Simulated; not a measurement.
# KF (model cell, started as layered BN type): vibrational entropy S against temperature, fitted and tested on a withheld row

System: KF (model cell, started as layered BN type), 2 K and 2 F in the cell, space group P6_3/mmc. Cell as run: a = 4.549, b = 4.549, c = 5.373 Å, angles 90.0, 90.0, 120.0°, 4 atoms. From the study “KF (model cell, started as layered BN type): phonons and vibrational spectra”.

Method: DFT PBE, scalar-relativistic, plane waves, PAW. Settings shared by all rows: cutoff 420 eV, 6×6×4 k-mesh, 2×2×2 q-mesh, fixed occupations. The program's warnings: phonon interpolation lacks quadrupole term. Without the field, the optical modes at Γ span 91 to 195 cm⁻¹. With the macroscopic field of the longitudinal modes the top of the zone-centre spectrum lies at 298 cm⁻¹, against 195 cm⁻¹ without it. The starting cell was built on a prototype and not taken from a measurement, so the phase need not exist. These are harmonic frequencies at zero temperature: anharmonic shifts, linewidths and thermal expansion are left out.

Harmonic thermodynamic functions per atom, from the density of states. Interpolated from a 2×2×2 q mesh.

Computed values, one withheld:

| temperature (K) | vibrational entropy S (J/mol-atom/K) |
| --- | --- |
| 0 | 0.00 |
| 50 | 3.82 |
| 100 | 12.29 |
| 200 | 26.10 |
| 300 | 35.47 |
| 400 | 42.37 |
| 500 | 47.81 |
| 600 | ? |
| 700 | 56.09 |
| 800 | 59.40 |
| 900 | 62.31 |
| 1000 | 64.93 |

Q: Fit the rows given and predict the vibrational entropy S at temperature = 600 K.

**Law.** At high temperature the harmonic entropy is S = 3R [ln(T/θ₀) + 1] + b/T², with kθ₀ the geometric mean of ħω, so S − 3R ln T is a straight line in 1/T² (3R = 24.943 J/(mol K), T in K). Only rows from 300 K up are used. In symbols, S − 3R ln T = c0 + c1 (10⁴/T²), with vibrational entropy S in J/mol-atom/K.

**Fit.** Least squares on 7 rows: the means are 0.0388556 for 10⁴/T² and -107.211 for S − 3R ln T; the sums about the means are Sxx = 0.00819644 and Sxy = 0.0463558. So c1 = Sxy/Sxx = 5.6556 and c0 = -107.211 − c1 × 0.0388556 = -107.43.

| temperature (K) | 10⁴/T² | S − 3R ln T | computed | fit | computed − fit |
| --- | --- | --- | --- | --- | --- |
| 300 | 0.11111 | -106.8017 | 35.47 | 35.470 | 0.000 |
| 400 | 0.0625 | -107.0775 | 42.37 | 42.371 | -0.001 |
| 500 | 0.04 | -107.2035 | 47.81 | 47.810 | 0.000 |
| 700 | 0.020408 | -107.3162 | 56.09 | 56.092 | -0.002 |
| 800 | 0.015625 | -107.3369 | 59.40 | 59.395 | 0.005 |
| 900 | 0.012346 | -107.3649 | 62.31 | 62.315 | -0.005 |
| 1000 | 0.01 | -107.3729 | 64.93 | 64.929 | 0.001 |

The intercept is 3R (1 − ln θ₀), so θ₀ = exp(1 − c0/3R) = 202 K, or 140 cm⁻¹.

**Prediction.** At temperature = 600 K, 10⁴/T² = 0.027778, the fit gives S − 3R ln T = -107.2729, so the law predicts 52.288 J/mol-atom/K. The computed value is 52.29 J/mol-atom/K, within one unit of its last digit of the prediction. The row lies between fitted rows, so this is an interpolation.

Cost of the run (DFPT phonons, PBE, KF, 4 atoms, k-mesh 6×6×4, cutoff 420 eV, q-mesh 2×2×2): 47 s of wall time on 4 threads of Arm Neoverse V1, shared host.

[Hosts, paths, dates, database ids (printed as entryN), source tags and the programs' standing remarks are cut or masked in the printed files.]
